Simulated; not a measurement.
# The perfect Al wire along [100], 4 atoms a period, part 2 of 2

What gap, if any, does the Al wire along [100], 4 atoms a period have, and how many channels would it open?

DFT PBE, plane waves, PAW; relaxation of a wire's period; PAW set soft_1 (the session's first sound run).

So far: The starting structure; Relaxing the period.

### Step 2. Relaxing the period (continued)

Relaxation path:

```
step  energy less that of the first step (eV)  largest force component (eV/Å)  pressure (GPa)  volume (Å³)
   1                                   0.0000                          0.3344           -1.30       314.28
   2                                  -0.2315                          0.0764           -0.51       298.98
   3                                  -0.4494                          0.2482           -0.39       284.04
   4                                  -0.8168                          0.3278           -0.59       268.64
   5                                  -1.2828                          0.2387           -0.79       253.11
   6                                  -1.7245                          0.1810           -0.95       237.78
   7                                  -2.0390                          0.0990           -0.78       222.37
   8                                  -2.0915                          0.0386           -0.28       212.02
   9                                  -2.0972                          0.0220           -0.36       210.78
  10                                  -2.1397                          0.0628           -0.39       195.38
  11                                  -1.6839                          0.2054            2.71       180.00
  12                                  -2.1442                          0.0000           -0.56       194.92
  13                                  -2.1444                          0.0007           -0.53       194.70
 14*                                  -2.1435                          0.0005           -0.53       194.70
```

Relaxation steps marked * repeat the geometry before them on a plane-wave basis chosen anew for their cell, so energy and pressure can jump there. Relaxation step 11 was tried and not accepted.

Forces are held to the 16 operations that the run works with; a distortion that breaks them can't arise in this run.

```
cell as run  before  after   change
      c (Å)   4.040  2.503  -38.0 %
```

The atoms that moved most (Å, along periodic axes as changes of fractional coordinates times the final cell, across vacuum about the mean position):

```
atom      dx      dy     dz  length
 Al1  -0.275  -0.275  0.000   0.389
 Al2   0.275   0.275  0.000   0.389
 Al3  -0.275   0.275  0.000   0.389
 Al4   0.275  -0.275  0.000   0.389
```

Final coordinates:

```xyz
4
Lattice="8.8200 0.0000 0.0000 0.0000 8.8200 0.0000 0.0000 0.0000 2.5028" Properties=species:S:1:pos:R:3
Al    3.1250    3.1250    0.0000
Al    5.6950    5.6950    0.0000
Al    3.1250    5.6950    1.2514
Al    5.6950    3.1250    1.2514
```

Numbers from this step:

```
energy at zero smearing    : -2147.1412 eV
cell length along the wire : 2.503 Å
```

The cell's length comes to 2.503 Å with spin left out. That is -38 % against the start, more than a small adjustment. 4 contacts a cell pass between under 1.1 and over 1.27 times the sum of covalent radii, so the wire has rearranged from the shape that names it.

### Step 3. The wire at its relaxed period

This step: DFT PBE, plane waves, PAW; bands of a perfect wire; PAW set soft_1.

At the relaxed period the bands are computed along the axis; those that cross an energy going forward count the channels that a perfect wire would open there.

File input.yaml:

```yaml
crystal:
  lattice:
    - [8.82, 0.0, 0.0]
    - [0.0, 8.82, 0.0]
    - [0.0, 0.0, 2.5028038105]
  atoms:
    - { symbol: Al, position: [0.354306908, 0.354306908, 0.0] }
    - { symbol: Al, position: [0.645693092, 0.645693092, 0.0] }
    - { symbol: Al, position: [0.354306908, 0.645693092, 0.5] }
    - { symbol: Al, position: [0.645693092, 0.354306908, 0.5] }
kpoints:
  mp_grid: { grid: [1, 1, 32] }
  band_path: { path: ["Γ", Z], npoints: 90 }
scf:
  occupations: { method: fermi_dirac, width: 0.05 }
hamiltonian:
  xc: pbe
  pseudopotentials: { kind: paw, paw: { folder: soft_1 } }
output:
  dos: { e_range: [-5, 4] }
  write_potential: true
  write_density: true
  volumetric_format: npy
```

Launch:

```sh
$ dft run input.yaml --threads 4 --pin off --max-ram 16384MiB --backend cpu --events-out ev --progress --plain --runs-dir out
```

Numbers of over 12 decimals in the logs are rounded to 6 here.

The log of the run:

```text
[...]
Crystal: 4 atoms, lattice volume = 194.699 Å³
Basis set: ecut = 420 eV, 3777 PW (Γ)
Bands: 10, of which v1, the nominal top of the filled ones, is band 6 counted from 1 (5 counted from 0)
Symmetry: 16 space group operations
[...]
k-points: 17 of 32
[...]
SCF iter   1: F=—  HF=-2147.982740 eV  |F-HF|=—  |Δ(HF+E_count)|=         —  Δρ=2.15e-2  dr2=3.47e0  ethr=3.10e-3  ⟨swp⟩=8.1  Hψ=1523  notcnv=0
[...]
SCF iter   7: F=-2147.145571 eV  HF=-2147.145571 eV  |F-HF|=1.14e-8  |Δ(HF+E_count)|=   5.78e-8  Δρ=2.13e-6  dr2=1.19e-8  ethr=8.33e-10  ⟨swp⟩=5.2  Hψ=829  notcnv=0
SCF 1 converged in 7 iterations: F = -2147.145571 eV  dr2 = 1.19e-8
[...]
NSCF: frozen V_eff on 91 k-points
WARN: The input density's exchange-correlation potential varies sharply where the density is thin. Do not read a vacuum level from v_tot or v_xc, or from such a field of the output density. On a cell that repeats whose density bears no net charge and no dipole along the vacuum's axis use v_es (v_loc + v_h of the components); under efield.dipole_correction with no amplitude use v_es + v_field, which holds any external [...]
SCF converged after 7 iterations
Free energy (F): -2147.145571 eV
[...]
Internal energy: -2147.123256 eV  (E = F + TS)
E sigma→0 (E₀):  -2147.134414 eV
Entropy (-TS):   -0.022315 eV (-5.579 meV/atom)
Fermi energy:    0.029149 eV
[...]
--- Band table (eV; the first three rows and the last of 17) ---
[...]
```

Run time: 2 s. Hardware: 4 threads of Arm Neoverse V1, shared host; peak memory 0.4 GiB.

The column dr2 measures how far the density is from self-consistency, as an energy; F and HF (Harris–Foulkes) agree once it is small.

This step gave:

* energy at zero smearing: -2147.1344 eV
* band gap: 0 eV

The electronic bands at the labelled points (eV, zero at the Fermi level):

```
  point  band 3  band 4  band 5  band 6  band 7  band 8  band 9  band 10
      Γ   -6.80   -4.10   -2.64   -2.47   -0.45   -0.45    2.21     2.21
halfway   -5.37   -2.73   -1.25   -1.07    0.92    0.92    3.13     3.42
      Z   -1.98   -1.98   -0.17   -0.17    1.70    1.70    2.91     2.91
```

The electronic bands as a text plot (rows in eV, shown from -8.0 to 2.2 only):

```
    2.0 |*                               **  ***  **      *******
    1.6 |                                ****       ** ****    **
    1.1 |                            ****    **      ****   ***
    0.7 |                       *****          ** ****   ***
    0.3 |                  *****               ********** ****
   -0.1 |        **********                 *****             ***
   -0.6 |********                       *****
   -1.0 |                          *******
   -1.4 |                      ******            ***
   -1.8 |               *********           *****   ****       **
   -2.3 |  ****************             ****            ** ****
   -2.7 |**********                *****                *****
   -3.1 |                     *****                  ***     **
   -3.5 |              *******                    ***          **
   -4.0 |**************                        ***             **
   -4.4 |                                   ***             ***
   -4.8 |                               ****              **
   -5.2 |                           ****               ***
   -5.7 |                       ****                 **
   -6.1 |                *******                  ***
   -6.5 |       *********                      ***
   -6.9 |*******                            ***
   -7.4 |                               ****
   -7.8 |                           ****
         Γ                                                      Z
```

Between Γ and Z the bands cross the Fermi level 6 times, so a perfect wire would conduct at least 6 G₀, with spin left out.

### Step 4. Results

| Item | Value |
| --- | --- |
| cell length, PBE | 2.503 Å |
| ballistic conductance by band crossings, a lower bound, PBE | 6 G₀ |

What this shows: Under PBE the cell's length is 2.50 Å, and the bands cross the Fermi level 6 times between Γ and Z, which gives a perfect wire at least 6 G₀ (opposite crossings within one step of the path cancel in such a count).

[Logs are printed without paths, hosts, clocks, repeated set-up lines and the standing remarks that a program may print on its own settings, such as how far it seeks lower states.]

[Hosts, paths, dates, database ids (printed as entryN), source tags and the programs' standing remarks are cut or masked in the printed files.]
